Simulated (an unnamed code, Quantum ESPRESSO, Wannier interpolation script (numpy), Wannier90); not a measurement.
# Spin Hall response of 2H PdS2 monolayer, part 2 of 2

Wanted: a Wannier model of 2H PdS2 monolayer with spin–orbit coupling and its spin Hall conductivity.

unnamed code; PBE, plane waves, spinors with spin–orbit coupling; Wannier interpolation.

So far. Step 5 (Topological invariants): The Z₂ index is 1: the filled bands are those of a quantum spin Hall system, with protected edge states across the direct gap. Step 6 (Wannier functions): The run wrote the overlaps, projections and energies for the next step.

## Step 7: Interpolation on dense meshes

Level of this step: Wannier interpolation of PBE plane-wave DFT on spinors with spin-orbit coupling, PAW potentials; rigid bands, intrinsic parts (Wannier interpolation script (numpy)).

The spin Berry curvature peaks sharply where spin–orbit coupling splits states near the Fermi energy, so the sum is repeated on finer meshes, and a temperature smooths the occupation step.

A script picks the subspace from the projections, lowers the spread by a short descent, and takes spin and orbital operators from the orthonormalised projections. Pairs of states closer than 0.02 eV are damped in the spin and orbital sums (the key broadening serves the optics alone). Meshes are rounded to multiples of the Wannier mesh, and the results are averaged over the point group, which imposes its zeros and equalities. The tops of the windows are set anew from the energies on the Wannier mesh. The cell holds 16.2 Å along the normal, vacuum included. Logs give S/cm of that cell; tables and results give the sheet's conductance, and components with a current or field along the normal have no meaning.

Input file berry.in:

```
seed = w
model = projections
fermi_energy = -0.34294
temperature = 300
threads = 4
electrons = 22
meshes = 48 48 1  104 104 1  156 156 1
reduce_mesh = true
outer_window = -17.16 9.98
frozen_window = -17.16 1.01
subspace_iterations = 15
spread_steps = 150
start = atomic
broadening = 0.1
plane = -0.5 -0.5 -0.0  1 0 0  0 1 0
plane_points = 61
node_window = 0.2
node_mesh = 14
bands_file = bands.tsv
path = 0 0 0  0.5 0 0  0.33333333 0.33333333 0  0 0 0
check_window = 1.35
```

Run with:

```
$ python berry.py berry.in
```

Log:

```text
Wannier interpolation of Berry-phase quantities

 bands 64, functions 28, k-points 16 (4 4 1), neighbours 8
 states in the outer window: 48 to 55; frozen: 24 to 26
 subspace: Omega_I = 28.2226 A^2 after 15 iterations; least singular value of the projections 3.72e-01; spread descent 77 steps; share on the trial orbitals 0.9843
 total spread 33.7683 A^2
   n      centre (A)                     spread (A^2)
   1    0.0000    0.0040    8.0800     3.2052
   2    0.0000    0.0040    8.0800     3.2052
   3    0.0000   -0.0002    8.0800     0.8648
   4    0.0000   -0.0002    8.0800     0.8648
   5    0.0000   -0.0013    8.0800     0.7793
   6    0.0000   -0.0013    8.0800     0.7793
[...]
sums are averaged over 24 operations of the point group (12 with time reversal)
 Fermi level of the model for 22 electrons at 300 K: -0.3791 eV (-36 meV from the typed one)

 bands on the path within 1.35 eV of the Fermi level: miss against the run's own, r.m.s. 36.5 meV, largest 269 meV (424 levels)
 model ready after 1 s

 anomalous Hall conductivity at the Fermi level (S/cm)
   mesh            T = 0: yz          zx          xy    |  T: yz          zx          xy       seconds   points summed
   48   48    1          0.0         0.0         0.0  |         0.0         0.0         0.0       0.8      2304
  104  104    1          0.0         0.0         0.0  |         0.0         0.0         0.0       0.4      1120
  156  156    1          0.0         0.0         0.0  |         0.0         0.0         0.0       0.8      2352
 mesh 48 48 1: spin Hall z:xy x:yz y:zx     188.3      -4.9      -2.7; orbital     719.0       1.4      50.1; Nernst   0.000   0.000   0.000
 mesh 104 104 1: spin Hall z:xy x:yz y:zx     187.0      -4.9      -2.6; orbital     716.7       1.4      43.2; Nernst   0.000   0.000   0.000
 mesh 156 156 1: spin Hall z:xy x:yz y:zx     187.2      -4.9      -2.6; orbital     716.8       1.4      43.1; Nernst   0.000   0.000   0.000
 largest part removed by the averaging on the shifted mesh 48 48 1 (noise of model and mesh): ahc 0, shc 0, ohc 6

 at the Fermi level, T = 300 K: states below 22.000, density of states 0.485 /eV a cell
[...]
plasma energies xx yy zz (eV):    0.386    0.386    0.000
[...]
spin Hall conductivity ((hbar/e) S/cm); rows current, columns field
   x         0.0        0.0        0.0
             0.0        0.0       -4.9
             0.0        2.6        0.0
   y         0.0        0.0        4.9
             0.0        0.0        0.0
            -2.6        0.0        0.0
   z         0.0      187.2        0.0
          -187.2        0.0        0.0
             0.0        0.0        0.0
 orbital (atom-centred) Hall conductivity ((hbar/e) S/cm); rows current, columns field
   x         0.0        0.0        0.0
             0.0        0.0        1.4
             0.0      -43.1        0.0
   y         0.0        0.0       -1.4
             0.0        0.0        0.0
            43.1        0.0        0.0
   z         0.0      716.8        0.0
          -716.8        0.0        0.0
             0.0        0.0        0.0
[...]
curvature map on 61 x 61 points: largest |Omega| x y z (A^2)        0.0        0.0       39.4

 touching points of neighbouring bands within 0.2 eV: 4 found (0 s; the search isn't exhaustive)
    k (fractional)              lower band  E-EF (eV)  Chern number
   0.0000   0.0000   0.0000       21       0.028 line or unresolved
   0.0030   0.0194   0.0000       23       0.060 line or unresolved
   0.0299   0.0101   0.0000       19      -0.085 line or unresolved
  -0.1556   0.1576   0.0000       23       0.180 line or unresolved

 done after 5 s
```

Elapsed: 5.2 s, on 4 threads of Intel Xeon Platinum 8488C (Sapphire Rapids), shared host; peak memory 0.13 GiB; 11 s of CPU time.

Counting electrons on the dense mesh moves the Fermi energy by -36 meV from the typed one; the mesh and smearing of the self-consistent run and the miss of the model all enter. All sums of the script use the moved value.

The model follows the run's bands within 1.35 eV of the Fermi energy to 36 meV r.m.s. and 269 meV at worst, inside the 50 and 400 meV that were set as limits.

Wannier model against the run's bands. Electronic bands along the path, in eV, zero at the Fermi level of the self-consistent run; # counts the bands kept:

| point | #13 | #14 | #15 | #16 | #17 | #18 | #19 | #20 |
| --- | --- | --- | --- | --- | --- | --- | --- | --- |
| Γ | -0.11 | -0.11 | -0.01 | -0.01 | 0.03 | 0.03 | 1.04 | 1.04 |
| 0.53 of the way | -1.19 | -1.19 | -1.06 | -1.06 | 0.40 | 0.40 | 2.01 | 2.01 |
| M | -2.04 | -2.04 | -1.60 | -1.60 | 0.72 | 0.72 | 2.44 | 2.44 |
| 0.53 of the way | -2.18 | -1.97 | -1.93 | -1.83 | 0.60 | 0.67 | 2.40 | 2.42 |
| K | -2.61 | -2.53 | -2.21 | -1.84 | 0.57 | 0.66 | 2.37 | 2.39 |
| 0.53 of the way | -1.39 | -1.14 | -1.11 | -1.06 | 0.32 | 0.37 | 2.03 | 2.03 |
| Γ | -0.11 | -0.11 | -0.01 | -0.01 | 0.03 | 0.03 | 1.04 | 1.04 |

The same for DFT:

| point | #13 | #14 | #15 | #16 | #17 | #18 | #19 | #20 |
| --- | --- | --- | --- | --- | --- | --- | --- | --- |
| Γ | -0.11 | -0.11 | -0.01 | -0.01 | 0.03 | 0.03 | 1.04 | 1.04 |
| M | -2.04 | -2.04 | -1.60 | -1.60 | 0.72 | 0.72 | 2.17 | 2.17 |
| K | -2.59 | -2.51 | -2.23 | -1.85 | 0.54 | 0.62 | 2.28 | 2.30 |
| Γ | -0.11 | -0.11 | -0.01 | -0.01 | 0.03 | 0.03 | 1.04 | 1.04 |

On the meshes from coarse to fine the spin Hall component z:xy at 300 K reads 0.785, 0.780 and 0.781 (hbar/e) e²/h. The last step changes it by under 1 %, so at the Fermi energy the sum has settled for this model.

T = 300 K, mesh [156, 156, 1]; the frozen window ends at +1.4 eV, and values beyond are untested. Table of spin Hall conductivity, z:xy by shift of the Fermi energy, zero at the neutral filling:

shift of the Fermi energy (eV), spin Hall conductivity, z:xy ((hbar/e) e²/h) and a bar from the least value:
```
    -1.50       0.11 ####################
    -1.35       0.01 ##################
    -1.20      -0.05 #################
    -1.05      -0.17 ################
    -0.95      -0.31 ##############
    -0.80      -0.59 #########
    -0.65      -0.90 #####
    -0.50      -1.12 #
    -0.35      -1.20 
    -0.20      -0.85 #####
    -0.05       0.67 ############################
     0.00       0.78 ##############################
     0.05       0.61 ###########################
     0.20       0.12 ####################
     0.35       0.05 ###################
     0.50       0.03 ###################
     0.65       0.03 ###################
     0.80       0.00 ##################
     0.95      -0.01 ##################
     1.05      -0.01 ##################
     1.20       0.00 ##################
     1.35       0.00 ##################
     1.50       0.00 ##################
```

The orbital current is built from atom-centred L of all projected shells; its size, and at times its sign, hang on that choice and on the model.

T = 300 K, mesh [156, 156, 1]; the frozen window ends at +1.4 eV, and values beyond are untested. Orbital Hall conductivity, z:xy against shift of the Fermi energy, zero at the neutral filling:

| shift of the Fermi energy (eV) | orbital Hall conductivity, z:xy ((hbar/e) e²/h) |
| --- | --- |
| -1.50 | 0.383 |
| -1.35 | 0.784 |
| -1.20 | 1.07 |
| -1.05 | 1.35 |
| -0.95 | 1.54 |
| -0.80 | 1.83 |
| -0.65 | 2.15 |
| -0.50 | 2.50 |
| -0.35 | 2.93 |
| -0.20 | 3.46 |
| -0.05 | 3.15 |
| 0.00 | 2.99 |
| 0.05 | 2.72 |
| 0.20 | 1.64 |
| 0.35 | 1.06 |
| 0.50 | 0.597 |
| 0.65 | 0.111 |
| 0.80 | -0.216 |
| 0.95 | -0.229 |
| 1.05 | -0.228 |
| 1.20 | -0.21 |
| 1.35 | -0.195 |
| 1.50 | -0.177 |

Sign(Ω) log10(1 + |Ω|/Å²), Ω along z of the filled states over k along [1.0, 0.0, 0.0] and k along [0.0, 1.0, 0.0].

Values, 12 rows by 16 columns, each cell a mean:
```
-0.04  0.23  0.42  0.53  0.55  0.51  0.38  0.15 -0.15 -0.36 -0.49 -0.54 -0.55 -0.51 -0.41 -0.24
-0.35 -0.14  0.15  0.38  0.50  0.50  0.39  0.16 -0.16 -0.37 -0.49 -0.53 -0.54 -0.54 -0.52 -0.45
-0.51 -0.42 -0.25  0.03  0.27  0.38  0.33  0.15 -0.16 -0.39 -0.51 -0.55 -0.54 -0.54 -0.54 -0.54
-0.54 -0.53 -0.47 -0.33 -0.14 -0.02 -0.01  0.02 -0.11 -0.35 -0.50 -0.55 -0.54 -0.53 -0.52 -0.53
-0.43 -0.45 -0.45 -0.42 -0.34 -0.17 -0.49 -0.59  0.22 -0.06 -0.35 -0.45 -0.46 -0.44 -0.43 -0.42
-0.18 -0.19 -0.21 -0.23 -0.25 -0.05  0.88 -0.02  0.71  0.55  0.09 -0.12 -0.19 -0.20 -0.20 -0.19
 0.19  0.20  0.20  0.19  0.12 -0.09 -0.55 -0.71  0.02 -0.88  0.05  0.25  0.23  0.21  0.19  0.18
 0.42  0.43  0.44  0.46  0.45  0.35  0.06 -0.22  0.59  0.49  0.17  0.34  0.42  0.45  0.45  0.43
 0.53  0.52  0.53  0.54  0.55  0.50  0.35  0.11 -0.02  0.01  0.02  0.14  0.33  0.47  0.53  0.54
 0.54  0.54  0.54  0.54  0.55  0.51  0.39  0.16 -0.15 -0.33 -0.38 -0.27 -0.03  0.25  0.42  0.51
 0.45  0.52  0.54  0.54  0.53  0.49  0.37  0.16 -0.16 -0.39 -0.50 -0.50 -0.38 -0.15  0.14  0.35
 0.24  0.41  0.51  0.55  0.54  0.49  0.36  0.15 -0.15 -0.38 -0.51 -0.55 -0.53 -0.42 -0.23  0.04
```
Columns: k along [1.0, 0.0, 0.0] from -0.5 to 0.5; rows upwards: k along [0.0, 1.0, 0.0] from -0.5 to 0.5.

## Step 8: Another try

One choice of the model is changed to see whether the results hang on it: no averaging over the point group.

Input file berry.in:

```
seed = w
model = projections
fermi_energy = -0.34294
temperature = 300
threads = 4
electrons = 22
meshes = 48 48 1
outer_window = -17.16 9.98
frozen_window = -17.16 1.01
subspace_iterations = 15
spread_steps = 150
start = atomic
broadening = 0.1
symmetrise = false
reduce_mesh = false
bands_file = bands.tsv
path = 0 0 0  0.5 0 0  0.33333333 0.33333333 0  0 0 0
check_window = 1.35
```

Run with:

```
$ python berry.py berry.in
```

Log:

```text
Wannier interpolation of Berry-phase quantities

 bands 64, functions 28, k-points 16 (4 4 1), neighbours 8
 states in the outer window: 48 to 55; frozen: 24 to 26
 subspace: Omega_I = 28.2226 A^2 after 15 iterations; least singular value of the projections 3.72e-01; spread descent 77 steps; share on the trial orbitals 0.9843
 total spread 33.7683 A^2
   n      centre (A)                     spread (A^2)
   1    0.0000    0.0040    8.0800     3.2052
   2    0.0000    0.0040    8.0800     3.2052
   3    0.0000   -0.0002    8.0800     0.8648
   4    0.0000   -0.0002    8.0800     0.8648
   5    0.0000   -0.0013    8.0800     0.7793
   6    0.0000   -0.0013    8.0800     0.7793
[...]
sums are averaged over 1 operations of the point group (0 with time reversal)
 Fermi level of the model for 22 electrons at 300 K: -0.3792 eV (-36 meV from the typed one)

 bands on the path within 1.35 eV of the Fermi level: miss against the run's own, r.m.s. 36.5 meV, largest 269 meV (424 levels)
 model ready after 2 s

 anomalous Hall conductivity at the Fermi level (S/cm)
   mesh            T = 0: yz          zx          xy    |  T: yz          zx          xy       seconds   points summed
   48   48    1          0.0         0.0         0.1  |         0.0         0.0         0.0       0.8      2304
 mesh 48 48 1: spin Hall z:xy x:yz y:zx     188.5      -4.9      -2.7; orbital     721.4       0.8      44.2; Nernst   0.000   0.000   0.000
 largest part removed by the averaging on the shifted mesh 48 48 1 (noise of model and mesh): ahc 0, shc 0, ohc 0

 at the Fermi level, T = 300 K: states below 22.000, density of states 0.488 /eV a cell
[...]
plasma energies xx yy zz (eV):    0.385    0.388    0.000
[...]
spin Hall conductivity ((hbar/e) S/cm); rows current, columns field
   x         0.0        0.0        0.0
             0.0        0.0       -4.9
             0.0        2.7        0.0
   y         0.0        0.0        5.0
             0.0        0.0        0.0
            -2.7        0.0        0.0
   z         0.0      188.5        0.0
          -188.3        0.0        0.0
             0.0        0.0        0.0
 orbital (atom-centred) Hall conductivity ((hbar/e) S/cm); rows current, columns field
   x         0.0        0.0        0.0
             0.0        0.0        0.8
             0.1      -55.8        0.0
   y         0.0        0.0       -2.1
             0.0        0.0        0.0
            44.2       -0.1        0.0
   z         0.1      721.4        0.0
          -716.8       -0.1        0.0
             0.0        0.0        0.0
 Berry curvature dipole D_ab:   0.0000   0.0000  -0.0018   0.0000   0.0000  -0.0003   0.0000   0.0000   0.0000

[...]
done after 2 s
```

Run time: 2.8 s. Hardware: 4 threads; peak memory 0.1 GiB.

This step gave:

```
gauge-invariant spread                             : 28.22 Å²
miss along the path near the Fermi energy, r.m.s.  : 0.03646 eV
miss along the path near the Fermi energy, largest : 0.2687 eV
total spread                                       : 33.77 Å²
```

On the same mesh the spin Hall value goes from 0.785 to 0.786 (hbar/e) e²/h, a change of 0.068 %, so on this mesh it hardly hangs on this choice.

## Step 9: Another try

One choice of the model is changed to see whether the results hang on it: a higher frozen window.

Input file berry.in:

```
seed = w
model = projections
fermi_energy = -0.34294
temperature = 300
threads = 4
electrons = 22
meshes = 48 48 1  104 104 1
reduce_mesh = true
outer_window = -17.16 9.98
subspace_iterations = 15
spread_steps = 150
start = atomic
broadening = 0.1
frozen_window = -17.16 1.06
bands_file = bands.tsv
path = 0 0 0  0.5 0 0  0.33333333 0.33333333 0  0 0 0
check_window = 1.35
```

Run with:

```
$ python berry.py berry.in
```

Log:

```text
Wannier interpolation of Berry-phase quantities

 bands 64, functions 28, k-points 16 (4 4 1), neighbours 8
 states in the outer window: 48 to 55; frozen: 24 to 26
 subspace: Omega_I = 28.2226 A^2 after 15 iterations; least singular value of the projections 3.72e-01; spread descent 77 steps; share on the trial orbitals 0.9843
 total spread 33.7683 A^2
   n      centre (A)                     spread (A^2)
   1    0.0000    0.0040    8.0800     3.2052
   2    0.0000    0.0040    8.0800     3.2052
   3    0.0000   -0.0002    8.0800     0.8648
   4    0.0000   -0.0002    8.0800     0.8648
   5    0.0000   -0.0013    8.0800     0.7793
   6    0.0000   -0.0013    8.0800     0.7793
[...]
sums are averaged over 24 operations of the point group (12 with time reversal)
 Fermi level of the model for 22 electrons at 300 K: -0.3789 eV (-36 meV from the typed one)

 bands on the path within 1.35 eV of the Fermi level: miss against the run's own, r.m.s. 36.5 meV, largest 269 meV (424 levels)
 model ready after 1 s

 anomalous Hall conductivity at the Fermi level (S/cm)
   mesh            T = 0: yz          zx          xy    |  T: yz          zx          xy       seconds   points summed
   48   48    1          0.0         0.0         0.0  |         0.0         0.0         0.0       0.8      2304
  104  104    1          0.0         0.0         0.0  |         0.0         0.0         0.0       0.4      1120
 mesh 48 48 1: spin Hall z:xy x:yz y:zx     188.2      -4.9      -2.7; orbital     718.9       1.4      50.1; Nernst   0.000   0.000   0.000
 mesh 104 104 1: spin Hall z:xy x:yz y:zx     187.0      -4.9      -2.6; orbital     716.7       1.4      43.2; Nernst   0.000   0.000   0.000
 largest part removed by the averaging on the shifted mesh 48 48 1 (noise of model and mesh): ahc 0, shc 0, ohc 6

 at the Fermi level, T = 300 K: states below 22.000, density of states 0.489 /eV a cell
[...]
plasma energies xx yy zz (eV):    0.386    0.386    0.000
[...]
spin Hall conductivity ((hbar/e) S/cm); rows current, columns field
   x         0.0        0.0        0.0
             0.0        0.0       -4.9
             0.0        2.6        0.0
   y         0.0        0.0        4.9
             0.0        0.0        0.0
            -2.6        0.0        0.0
   z         0.0      187.0        0.0
          -187.0        0.0        0.0
             0.0        0.0        0.0
 orbital (atom-centred) Hall conductivity ((hbar/e) S/cm); rows current, columns field
   x         0.0        0.0        0.0
             0.0        0.0        1.4
             0.0      -43.2        0.0
   y         0.0        0.0       -1.4
             0.0        0.0        0.0
            43.2        0.0        0.0
   z         0.0      716.7        0.0
          -716.7        0.0        0.0
             0.0        0.0        0.0
[...]
done after 3 s
```

Run time: 2.9 s. Hardware: 4 threads; peak memory 0.1 GiB.

Read from the output:

```yaml
gauge_invariant_spread: 28.22 Å²
miss_along_the_path_near_the_fermi_energy_r_m_s: 0.03646 eV
miss_along_the_path_near_the_fermi_energy_largest: 0.2687 eV
total_spread: 33.77 Å²
```

On the same mesh the spin Hall value goes from 0.780 to 0.78 (hbar/e) e²/h, a change of 0.0054 %, so on this mesh it hardly hangs on this choice.

## Step 10: By hand

The log gives 187.2 (ħ/e) × S/cm for a cell 16.16 Å high. A sheet's conductance is that value times the height: 187.2 S/cm × 16.16×10⁻⁸ cm = 3.025×10⁻⁵ S. One quantum is e²/h = 3.874×10⁻⁵ S, so the sheet carries 0.781 (ħ/e) × e²/h, whatever the vacuum.

## Step 11: Outcome

```json
{
 "spin Hall conductivity z:xy (spin:current,field) at 300 K": "0.781 (hbar/e) e²/h",
 "orbital Hall conductivity z:xy at 300 K, atom-centred L of all projected shells": "2.99 (hbar/e) e²/h",
 "Wannier functions": "28, miss along the path 36 meV r.m.s. near the Fermi energy",
 "direct gap between filled and empty bands": "open",
 "Z₂ index of the sheet": "1"
}
```

The spin Hall conductivity z:xy is 0.781 (hbar/e) e²/h. Within ±1.0 eV this spin Hall component is largest in size, about -1.2, with the Fermi energy shifted by -0.35 eV, and it changes sign in that range; away from zero shift the mesh wasn't checked. The Z₂ index is 1: the filled bands are those of a quantum spin Hall system, with protected edge states across the direct gap. Semilocal functionals can invert narrow gaps falsely. The curvature on the map reaches about 39 Å². Only the intrinsic part is computed; wherever there are carriers, scattering adds side-jump and skew parts of either sign.

[Logs and program files are shortened in this print: banners, set-up blocks, solver, clock and traceback lines can be left out without a mark of their own.]

[Logs are printed without paths, hosts, clocks, repeated set-up lines and the standing remarks that a program may print on its own settings, such as how far it seeks lower states.]

[Hosts, paths, dates, database ids (printed as entryN), source tags and the programs' standing remarks are cut or masked in the printed files.]

[Where a cell is said to come from a database of computed structures, the database is the Materials Project.]

[Lattice constants of own cells that a recipe calls measured were typed without a cited source.]

[This study's Quantum ESPRESSO runs used version 7.5.]
